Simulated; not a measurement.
# H_i (antibonding, by N) (−1) in a 54-atom cell of GaN (F-43m)

Aim: the structure, spin and electronic states of H_i (antibonding, by N) in GaN (F-43m) with charge −1. The model is a cell of 54 host atoms with 1 H put in.

Program: an electronic-structure code. Level of theory: plane-wave PAW DFT, r2SCAN; relaxation of all atoms of a supercell at fixed charge in a uniform background; PAW set soft_1. Results are calculated unless marked as measured.

## (1) Starting point

The cell holds 55 atoms: 27 Ga, 27 N and 1 H. Its edges and angles: a = 9.542 Å, b = 9.542 Å, c = 9.542 Å, α = 60.0°, β = 60.0°, γ = 60.0°. It derives from GaN (space group F-43m). Nearest the centre at fractional (0.461, 0.284, 0.461): H55 at 0.00 Å, N28 at 1.03 Å, Ga29 at 1.88 Å, Ga45 at 1.88 Å, Ga27 at 1.88 Å, N40 at 2.41 Å, N24 at 2.41 Å, N22 at 2.41 Å. The cell carries charge −1.

As a file:

```xyz
55
Lattice="0.0000 6.7473 6.7473 6.7473 0.0000 6.7473 6.7473 6.7473 0.0000" Properties=species:S:1:pos:R:3 pbc="T T T"
Ga    0.0000    0.0000    0.0000
N     1.1245    1.1245    1.1245
Ga    2.2491    2.2491    0.0000
N     3.3736    3.3736    1.1245
Ga    4.4982    4.4982    0.0000
N     5.6227    5.6227    1.1245
Ga    2.2491    0.0000    2.2491
N     3.3736    1.1245    3.3736
Ga    4.4982    2.2491    2.2491
N     5.6227    3.3736    3.3736
Ga    6.7473    4.4982    2.2491
N     7.8718    5.6227    3.3736
Ga    4.4982    0.0000    4.4982
N     5.6227    1.1245    5.6227
Ga    6.7473    2.2491    4.4982
N     7.8718    3.3736    5.6227
Ga    8.9964    4.4982    4.4982
N    10.1209    5.6227    5.6227
Ga    0.0000    2.2491    2.2491
N     1.1245    3.3736    3.3736
Ga    2.2491    4.4982    2.2491
N     3.3736    5.6227    3.3736
Ga    4.4982    6.7473    2.2491
N     5.6227    7.8718    3.3736
Ga    2.2491    2.2491    4.4982
N     3.3736    3.3736    5.6227
Ga    4.4982    4.4982    4.4982
N     5.6227    5.6227    5.6227
Ga    6.7473    6.7473    4.4982
N     7.8718    7.8718    5.6227
Ga    4.4982    2.2491    6.7473
N     5.6227    3.3736    7.8718
Ga    6.7473    4.4982    6.7473
N     7.8718    5.6227    7.8718
Ga    8.9964    6.7473    6.7473
N    10.1209    7.8718    7.8718
Ga    0.0000    4.4982    4.4982
N     1.1245    5.6227    5.6227
Ga    2.2491    6.7473    4.4982
N     3.3736    7.8718    5.6227
Ga    4.4982    8.9964    4.4982
N     5.6227   10.1209    5.6227
Ga    2.2491    4.4982    6.7473
N     3.3736    5.6227    7.8718
Ga    4.4982    6.7473    6.7473
N     5.6227    7.8718    7.8718
Ga    6.7473    8.9964    6.7473
N     7.8718   10.1209    7.8718
Ga    4.4982    4.4982    8.9964
N     5.6227    5.6227   10.1209
Ga    6.7473    6.7473    8.9964
N     7.8718    7.8718   10.1209
Ga    8.9964    8.9964    8.9964
N    10.1209   10.1209   10.1209
H     5.0281    6.2174    5.0281
```

Screening for the image-charge correction: ε∞ = 6.00, ε0 = 10.56, computed on the host (DFPT, PBEsol, on the r2SCAN cell), and a cell off the functional's own equilibrium shifts the ionic part.

The cell's shortest repeat is 9.5 Å.

## (2) Relaxation, r2SCAN

Each atom starts 0.05 Å or so off its site in a random direction: a symmetric start keeps its symmetry, and would miss off-centre moves and Jahn–Teller distortions. Forces are taken on a 2×2×2 shifted mesh. The cell holds 1 electron more than the neutral one, with a uniform background that keeps it neutral on the whole.

qm1.relax/input.yaml reads:

```yaml
crystal:
  lattice:
    - [0.0, 2.24909694, 2.24909694]
    - [2.24909694, 0.0, 2.24909694]
    - [2.24909694, 2.24909694, 0.0]
  atoms:
    - { symbol: Ga, position: [0.0, 0.0, 0.0] }
    - { symbol: "N", position: [0.25, 0.25, 0.25] }
  supercell: [3, 3, 3]
  defects:
    - { interstitial: { symbol: H, position: [0.460735, 0.284462, 0.460735] } }
total_charge: -1
basis:
  ecutwfc: 500
  xc_grid: 2
hamiltonian:
  xc: r2scan
  pseudopotentials: { kind: paw, paw: { folder: soft_1 } }
kpoints:
  mp_grid: { grid: [2, 2, 2], shift: [0.5, 0.5, 0.5] }
scf:
  occupations: { method: fixed }
  max_iter: 80
output:
  forces: true
  charged_corrections:
    epsilon: 6.0
    static_epsilon: 10.56
    defect_position: [0.460735, 0.284462, 0.460735]
relax:
  f_tol: 0.02
  max_steps: 60
  random_displacement: { amplitude: 0.05, seed: 86 }
checkpoint:
  write: "../qm1.relax.run"
  compress: false
  write_wavefunctions: false
  write_every: 100000
```

Started as:

```console
$ dft run input.yaml --threads 8 --pin off --max-ram 18841MiB --backend cpu --events-out ev --progress --plain --runs-dir out
```

Numbers of over 12 decimals in the logs are rounded to 6 here.

The log of the run:

```text
[... repeated set-up lines and file paths are left out, and long positions are rounded to six places ...]
Engine: dft, aarch64-unknown-linux-gnu
Pseudopotentials: kind: paw
Pseudopotential: Ga, paw, valence charge 13, recommended cutoff 500 eV (meta_gga), soft_1/Ga.paw
Pseudopotential: N, paw, valence charge 5, recommended cutoff 500 eV (meta_gga), soft_1/N.paw
Pseudopotential: H, paw, valence charge 1, recommended cutoff 500 eV (meta_gga), soft_1/H.paw
Functional definition: r2SCAN
  parameter k0 = 0.174
  parameter k1 = 0.065
  parameter a1 = 4.9479
  exchange = r2scan_x(k0 = k0, k1 = k1, a1 = a1)
  correlation = r2scan_c
Crystal: 55 atoms, lattice volume = 614.353 Å³
Basis set: ecut = 500 eV, 15593 PW (Γ), exchange–correlation on 144×144×144 points (8 copies of the dense FFT grid, shifted against one another)
Bands: 299, of which v1, the nominal top of the filled ones, is band 244 counted from 1 (243 counted from 0)
Symmetry: 1 space group operations
k-points: 4 of 8 (time reversal used)
Non-local potential: Ga, projectors of the file, l = 0: 2, l = 1: 2, l = 2: 3, l = 3: 1
Non-local potential: N, projectors of the file, l = 0: 2, l = 1: 2, l = 2: 1
Non-local potential: H, projectors of the file, l = 0: 2, l = 1: 1
PAW form: soft (Blöchl's): semilocal exchange-correlation on the pseudo side does not see the compensation charge
PAW frozen core: Ga, regenerated for the run's functional (the file was generated under x = pbe(κ = 0.804, μ = 0.219515), c = pbe(β = 0.066725))
PAW frozen core: N, regenerated for the run's functional (the file was generated under x = pbe(κ = 0.804, μ = 0.219515), c = pbe(β = 0.066725))
PAW one-centre angular grid: Ga, 590 points (default); XC on 160 Gauss nodes
PAW one-centre angular grid: N, 302 points (default); XC on 160 Gauss nodes
PAW one-centre angular grid: H, 302 points (default); XC on 160 Gauss nodes
Initial density: superposition of atomic densities (chi_scale 0.1, normalization cell, long waves kept (reshape's long-wave potential 0.04 eV rms))
Initial wavefunctions: pseudopotential atomic-orbital guess
Functional: x = r2scan, c = r2scan; τ floored in thin density (d = 2e-4 eV/Å³)
SCF iter   1: F=—  HF=-112771.469182 eV  |F-HF|=—  |Δ(HF+E_count)|=         —  Δρ=1.10e-1  dr2=6.50e1  dr2_τ=8.03e0  ethr=3.10e-3  ⟨swp⟩=4.2  Hψ=3155  notcnv=0  defer=201
preconditioner: auto → Resta (q_TF=auto, 2.626 Å⁻¹)  ε∞=4.5  [insulator: Δε(μ)=0.584 eV  Ē_g=17.733 eV  n_scr=168 (ndim 8)  ℏωp=33.1 eV  f_vac=0.000  ε∞_Penn≈4.5]
SCF iter   2: F=—  HF=-112758.515570 eV  |F-HF|=—  |Δ(HF+E_count)|=    1.30e1  Δρ=4.93e-2  dr2=8.47e0  dr2_τ=1.02e0  ethr=3.10e-3  ⟨swp⟩=3.0  Hψ=2314  notcnv=0  defer=210
SCF iter   3: F=—  HF=-112759.732251 eV  |F-HF|=—  |Δ(HF+E_count)|=    1.22e0  Δρ=1.77e-2  dr2=1.38e0  dr2_τ=9.15e-2  ethr=1.74e-3  ⟨swp⟩=2.0  Hψ=1338  notcnv=0  defer=210
SCF iter   4: F=—  HF=-112759.721648 eV  |F-HF|=—  |Δ(HF+E_count)|=   1.06e-2  Δρ=3.26e-3  dr2=5.98e-2  dr2_τ=5.50e-3  ethr=2.84e-4  ⟨swp⟩=2.0  Hψ=1323  notcnv=0  defer=211
SCF iter   5: F=—  HF=-112759.733374 eV  |F-HF|=—  |Δ(HF+E_count)|=   1.17e-2  Δρ=2.31e-3  dr2=1.73e-2  dr2_τ=9.28e-4  ethr=1.22e-5  ⟨swp⟩=3.0  Hψ=2320  notcnv=0  defer=212
SCF iter   6: F=—  HF=-112759.731596 eV  |F-HF|=—  |Δ(HF+E_count)|=   1.78e-3  Δρ=7.69e-4  dr2=3.22e-3  dr2_τ=1.06e-4  ethr=3.54e-6  ⟨swp⟩=2.0  Hψ=1949  notcnv=0  defer=212
SCF iter   7: F=—  HF=-112759.731598 eV  |F-HF|=—  |Δ(HF+E_count)|=   1.92e-6  Δρ=1.96e-4  dr2=2.26e-4  dr2_τ=2.08e-5  ethr=6.60e-7  ⟨swp⟩=2.5  Hψ=2182  notcnv=0  defer=212
SCF iter   8: F=-112759.731574 eV  HF=-112759.731567 eV  |F-HF|=7.31e-6  |Δ(HF+E_count)|=   3.14e-5  Δρ=4.78e-5  dr2=8.74e-6  dr2_τ=3.21e-7  ethr=2.05e-9  ⟨swp⟩=3.0  Hψ=4632  notcnv=0
SCF 1 converged in 8 iterations: F = -112759.731574 eV  dr2 = 8.74e-6
  greatest PAW one-centre occupation: 0.995 electrons in one spin orbital (limit 2), on the Ga atom at site 26 (counted from 0), in its partial waves of l = 2
relax step   1: F+E_penalty+E_count = -112759.73157424 eV  Δ(F+E_penalty+E_count) = +0.000e0 eV  max|allowed force component| = 3.513e0 eV/Å  Δτ_max = 0.0000 Å  (8 SCF iters, dr2 threshold 1.00e-5 eV, accepted)
[... the SCF cycles and remarks between the steps are left out from here to the last step ...]
relax step   2: F+E_penalty+E_count = -112761.20227802 eV  Δ(F+E_penalty+E_count) = -1.471e0 eV  max|allowed force component| = 1.575e0 eV/Å  Δτ_max = 0.1064 Å  (6 SCF iters, dr2 threshold 1.00e-4 eV, accepted)
relax step   3: F+E_penalty+E_count = -112761.31922637 eV  Δ(F+E_penalty+E_count) = -1.169e-1 eV  max|allowed force component| = 3.754e0 eV/Å  Δτ_max = 0.1098 Å  (6 SCF iters, dr2 threshold 1.00e-4 eV, accepted)
relax step   4: F+E_penalty+E_count = -112761.68400512 eV  Δ(F+E_penalty+E_count) = -3.648e-1 eV  max|allowed force component| = 2.970e-1 eV/Å  Δτ_max = 0.1254 Å  (5 SCF iters, dr2 threshold 1.00e-4 eV, accepted)
relax step   5: F+E_penalty+E_count = -112761.70794333 eV  Δ(F+E_penalty+E_count) = -2.394e-2 eV  max|allowed force component| = 1.053e-1 eV/Å  Δτ_max = 0.0440 Å  (6 SCF iters, dr2 threshold 5.51e-6 eV, accepted)
relax step   6: F+E_penalty+E_count = -112761.72360920 eV  Δ(F+E_penalty+E_count) = -1.567e-2 eV  max|allowed force component| = 3.146e-1 eV/Å  Δτ_max = 0.0646 Å  (7 SCF iters, dr2 threshold 6.94e-7 eV, accepted)
relax step   7: F+E_penalty+E_count = -112761.80038892 eV  Δ(F+E_penalty+E_count) = -7.678e-2 eV  max|allowed force component| = 1.167e0 eV/Å  Δτ_max = 0.1965 Å  (7 SCF iters, dr2 threshold 1.25e-5 eV, accepted)
relax step   8: F+E_penalty+E_count = -112761.96417473 eV  Δ(F+E_penalty+E_count) = -1.638e-1 eV  max|allowed force component| = 1.471e0 eV/Å  Δτ_max = 0.1950 Å  (6 SCF iters, dr2 threshold 1.00e-4 eV, accepted)
relax step   9: F+E_penalty+E_count = -112762.12981111 eV  Δ(F+E_penalty+E_count) = -1.656e-1 eV  max|allowed force component| = 6.589e-1 eV/Å  Δτ_max = 0.1994 Å  (6 SCF iters, dr2 threshold 1.00e-4 eV, accepted)
relax step  10: F+E_penalty+E_count = -112762.17418187 eV  Δ(F+E_penalty+E_count) = -4.437e-2 eV  max|allowed force component| = 1.829e-1 eV/Å  Δτ_max = 0.0604 Å  (5 SCF iters, dr2 threshold 8.72e-5 eV, accepted)
relax step  11: F+E_penalty+E_count = -112762.18675406 eV  Δ(F+E_penalty+E_count) = -1.257e-2 eV  max|allowed force component| = 9.645e-2 eV/Å  Δτ_max = 0.0230 Å  (6 SCF iters, dr2 threshold 2.58e-6 eV, accepted)
relax step  12: F+E_penalty+E_count = -112762.18893857 eV  Δ(F+E_penalty+E_count) = -2.185e-3 eV  max|allowed force component| = 6.877e-2 eV/Å  Δτ_max = 0.0205 Å  (6 SCF iters, dr2 threshold 7.17e-7 eV, accepted)
relax step  13: F+E_penalty+E_count = -112762.18991282 eV  Δ(F+E_penalty+E_count) = -9.742e-4 eV  max|allowed force component| = 1.103e-2 eV/Å  Δτ_max = 0.0153 Å  (6 SCF iters, dr2 threshold 1.32e-6 eV, accepted)
iter 1 solved again at ethr=1.82e-11 eV; its pass at ethr=3.10e-3 eV (dr2=8.89e-8 eV) is discarded
SCF iter   1: F=—  HF=-112762.189913 eV  |F-HF|=—  |Δ(HF+E_count)|=         —  Δρ=3.84e-6  dr2=8.88e-8  dr2_τ=5.70e-9  ethr=1.82e-11  ⟨swp⟩=1.0  Hψ=2640  notcnv=0  defer=202
SCF iter   2: F=-112762.189913 eV  HF=-112762.189913 eV  |F-HF|=1.92e-8  |Δ(HF+E_count)|=   1.70e-8  Δρ=2.25e-6  dr2=3.19e-8  dr2_τ=9.92e-10  ethr=1.82e-11  ⟨swp⟩=4.0  Hψ=3533  notcnv=0
SCF 14 converged in 2 iterations: F = -112762.189913 eV  dr2 = 3.19e-8
relax step  14: F+E_penalty+E_count = -112762.18991286 eV  Δ(F+E_penalty+E_count) = -4.038e-8 eV  max|allowed force component| = 1.103e-2 eV/Å  Δτ_max = 0.0000 Å  (2 SCF iters, accepted)
NSCF: frozen V_eff on 4 k-points
the band table was solved once a step of the walk had ended and its energy, with any forces and stress, was formed, with the checks that follow a solve (4648 applications of the Hamiltonian). They found nothing against the state; [...]
iter 1 solved again at ethr=6.53e-12 eV; its pass at ethr=3.10e-3 eV (dr2=3.19e-8 eV) is discarded
SCF iter   1: F=—  HF=-112762.189913 eV  |F-HF|=—  |Δ(HF+E_count)|=         —  Δρ=2.25e-6  dr2=3.19e-8  dr2_τ=9.93e-10  ethr=6.53e-12  ⟨swp⟩=1.0  Hψ=3320  notcnv=0
SCF iter   2: F=-112762.189913 eV  HF=-112762.189913 eV  |F-HF|=8.61e-9  |Δ(HF+E_count)|=   1.42e-8  Δρ=1.53e-6  dr2=1.53e-8  dr2_τ=2.26e-10  ethr=6.53e-12  ⟨swp⟩=3.0  Hψ=3164  notcnv=0
SCF 15 converged in 2 iterations: F = -112762.189913 eV  dr2 = 1.53e-8
NSCF: frozen V_eff on 4 k-points
the band table was solved once a step of the walk had ended and its energy, with any forces and stress, was formed, with the checks that follow a solve (3551 applications of the Hamiltonian). They found nothing against the state; [...]
SCF converged after 2 iterations
Free energy (F): -112762.189913 eV
Harris-Foulkes:  -112762.189913 eV  (|F-HF|=8.61e-9)
Internal energy: -112762.189913 eV  (E = F + TS)
E sigma→0 (E₀):  -112762.189913 eV
Fermi energy:    12.228026 eV
--- Per-component energies (eV) ---
  E_band       = -386.623854
  E_kinetic    = 6537.739168
  E_local      = -38121.869313  (includes V_loc(G=0)·N_el)
  E_nonlocal   = -1433.833685
  E_hartree    = 24215.643535
  E_xc         = -3153.354432
  E_vxc        = -3816.967934  (∫ρ·V_xc dr)
  E_paw        = -57810.536207  (= ΣΔE_a)
  E_vpaw       = -12191.438251  (= ΣTr[D̂ρ^β])
  E_aug_tail   = 0.000435  (compensation charges beyond the density's cutoff)
  E_vtau       = 208.458754  (kinetic-family band-sum trace: ∫τ·v_τ [+ j·A + Jᵃ·Aᵃ] dr)
  E_ewald      = -42977.548401
  E_core_change = -18.431014  (= ΣΔE_core)
  E_smearing   = -0.000000  (= −TS)
  E_closure    = 0.000000  (closes the sum)
  E_deformation_potential = -18.137281  (in the stress; not in F)
  Σ components = -112762.189913   (vs F -112762.189913, Δ=0.00e0)
--- Forces (eV/Å), atoms counted from 1 ---
  atom   1  Ga    -0.00137881    -0.00081367     0.00044121
  atom   2  N      0.00024654    -0.00026668     0.00110514
  [... 19 atoms left out ...]
  atom  22  N      0.00016983     0.00321521     0.00125263
  atom  23  Ga    -0.00173988    -0.00024753     0.00538462
  atom  24  N      0.00615642     0.00474169    -0.00553940
  [... 2 atoms left out ...]
  atom  27  Ga     0.00253186     0.00413168     0.00181784
  atom  28  N     -0.00874705     0.00096343     0.00035198
  atom  29  Ga     0.00004209    -0.00035695    -0.00034158
  [... 10 atoms left out ...]
  atom  40  N      0.00046422    -0.00261627    -0.00430035
  atom  41  Ga    -0.00201985    -0.00600111    -0.00040405
  [... 3 atoms left out ...]
  atom  45  Ga     0.00151321    -0.00118042    -0.00348856
  [... 9 atoms left out ...]
  atom  55  H      0.00116117    -0.00192327     0.00238788
  max |Σ_I F_I| component: 2.04e-3 eV/Å
--- Charged-cell corrections in eV (Makov–Payne, q = -1.000 e, ε = 10.560) ---
  F (periodic)     = -112762.189913  (uncorrected; the corrections below are reported, never added to it)
  E_corr1          = +0.231646  (monopole, q²α_M/2εL)
  F Makov-Payne    = -112761.958267  (F + E_corr1; no measured alignment; for a localised charge, not one spread in a band: unchecked)
  no potential alignment in this run, which stands beside a crystal: run the host's input off dft write-host-input, and read the two finished runs by dft place-levels (neither reads a slab, a wire or a sheet, whose cell leaves a vacuum)
--- Band table (eV) ---
  k-point 0: bands = ["-7.8826", "-7.1570", "-6.7652", "-6.6234", [... 291 left out ...] "19.0835", "19.6210", "19.6758", "19.7824"]
  k-point 1: bands = ["-7.8622", "-7.0532", "-6.8856", "-6.7346", [... 291 left out ...] "19.0759", "19.1940", "19.3276", "19.4199"]
  [... further k-points left out ...]
--- Relaxed structure (14 steps of the walk, 14 accepted, 0 SCFs on fresh bases) ---
  F+E_penalty+E_count = -112762.18991286 eV   max|allowed force component| = 1.103e-2 eV/Å
  atoms:
    - { symbol: Ga, position: [-0.001392, 0.005161, -0.001076] }
    - { symbol: N, position: [0.080682, 0.090655, 0.080963] }
    [... 19 atoms left out ...]
    - { symbol: N, position: [0.414044, 0.081836, 0.414301] }
    - { symbol: Ga, position: [0.331579, 0.001189, 0.666941] }
    - { symbol: N, position: [0.413954, 0.082110, 0.756291] }
    [... 2 atoms left out ...]
    - { symbol: Ga, position: [0.328200, 0.337490, 0.328491] }
    - { symbol: N, position: [0.450003, 0.315267, 0.450363] }
    - { symbol: Ga, position: [0.328302, 0.337938, 0.671683] }
    [... 10 atoms left out ...]
    - { symbol: N, position: [0.756137, 0.082080, 0.414173] }
    - { symbol: Ga, position: [0.666619, 0.001246, 0.666861] }
    [... 3 atoms left out ...]
    - { symbol: Ga, position: [0.671358, 0.337955, 0.328598] }
    [... 9 atoms left out ...]
    - { symbol: H, position: [0.493102, 0.185691, 0.493517] }
```

The job ended after 6 min (8 threads of Arm Neoverse V1, shared host; peak memory 4.9 GiB; 47 min of CPU time).

Step by step:

```
step  energy less that of the first step (eV)  largest force component (eV/Å)
   1                                   0.0000                          3.5127
   2                                  -1.4707                          1.5749
   3                                  -1.5877                          3.7535
   4                                  -1.9524                          0.2970
   5                                  -1.9764                          0.1053
   6                                  -1.9920                          0.3146
   7                                  -2.0688                          1.1674
   8                                  -2.2326                          1.4705
   9                                  -2.3982                          0.6589
  10                                  -2.4426                          0.1829
  11                                  -2.4552                          0.0964
  12                                  -2.4574                          0.0688
  13                                  -2.4583                          0.0110
  14                                  -2.4583                          0.0110
```

The atoms that moved most (Å, from the sites as typed, ahead of the random displacement, the mean shift of all atoms taken out):

```csv
atom,dx,dy,dz,length
N28,-0.461,0.457,-0.462,0.797
H55,-0.449,0.445,-0.450,0.776
N34,0.055,-0.025,0.055,0.081
N32,0.026,-0.053,0.053,0.079
N16,0.052,-0.052,0.026,0.078
Ga33,-0.041,0.045,-0.039,0.073
Ga27,-0.009,-0.062,-0.009,0.063
Ga29,0.061,0.005,-0.005,0.061
```

The largest force component ends at 0.0110 eV/Å, within the tolerance of 0.02 eV/Å. The energy fell by 2.46 eV, counted from the randomly displaced start.

Neighbours of H55 at the end:

| atom | distance (Å) |
| --- | --- |
| N28 | 1.010 |
| N22 | 2.047 |
| N24 | 2.052 |
| N40 | 2.054 |
| Ga27 | 2.230 |
| Ga29 | 2.233 |
| Ga45 | 2.234 |
| Ga23 | 2.337 |
| Ga39 | 2.339 |
| Ga41 | 2.343 |

## (3) Summary of results

| Quantity | Value |
| --- | --- |
| charge | −1 |
| total moment | none, the run has no spin polarisation |
| energy gained in the first finished relaxation of this state as set up | 2.46 eV, from the start as set up |
| largest displacement from the places given at the start | 0.80 Å |
| neighbours of H55 | N 1.01, N 2.05, N 2.05, N 2.05, Ga 2.23, Ga 2.23, Ga 2.23 Å |

What this shows: At charge −1 the cell relaxes by 2.46 eV from its start (a figure that depends in part on that start) in its first finished relaxation; after the last one (r2SCAN) atoms stand up to 0.80 Å from the places given at the start. The energy fell by 2.458 eV from the randomly displaced start; against the sites as typed, N28 ends farthest off, by 0.80 Å, once the mean shift is taken out. H55 ends 0.77 Å from where it was put, so the defect's name tells the start alone. The character of the states at the filling edge was not obtained, because no run with that analysis finished for this charge. Limits: r2SCAN makes the gap too small and tends to spread out bound carriers.

[Logs are printed without paths, hosts, clocks, repeated set-up lines and the standing remarks that a program may print on its own settings, such as how far it seeks lower states.]

[Hosts, paths, dates, database ids (printed as entryN), source tags and the programs' standing remarks are cut or masked in the printed files.]

[A defect's name tells the site on which it was built; relaxed atoms can leave that site.]

[For some hosts the program warned that the k-mesh of the response run may be too coarse for force constants and the static dielectric constant; such warnings are not shown here.]
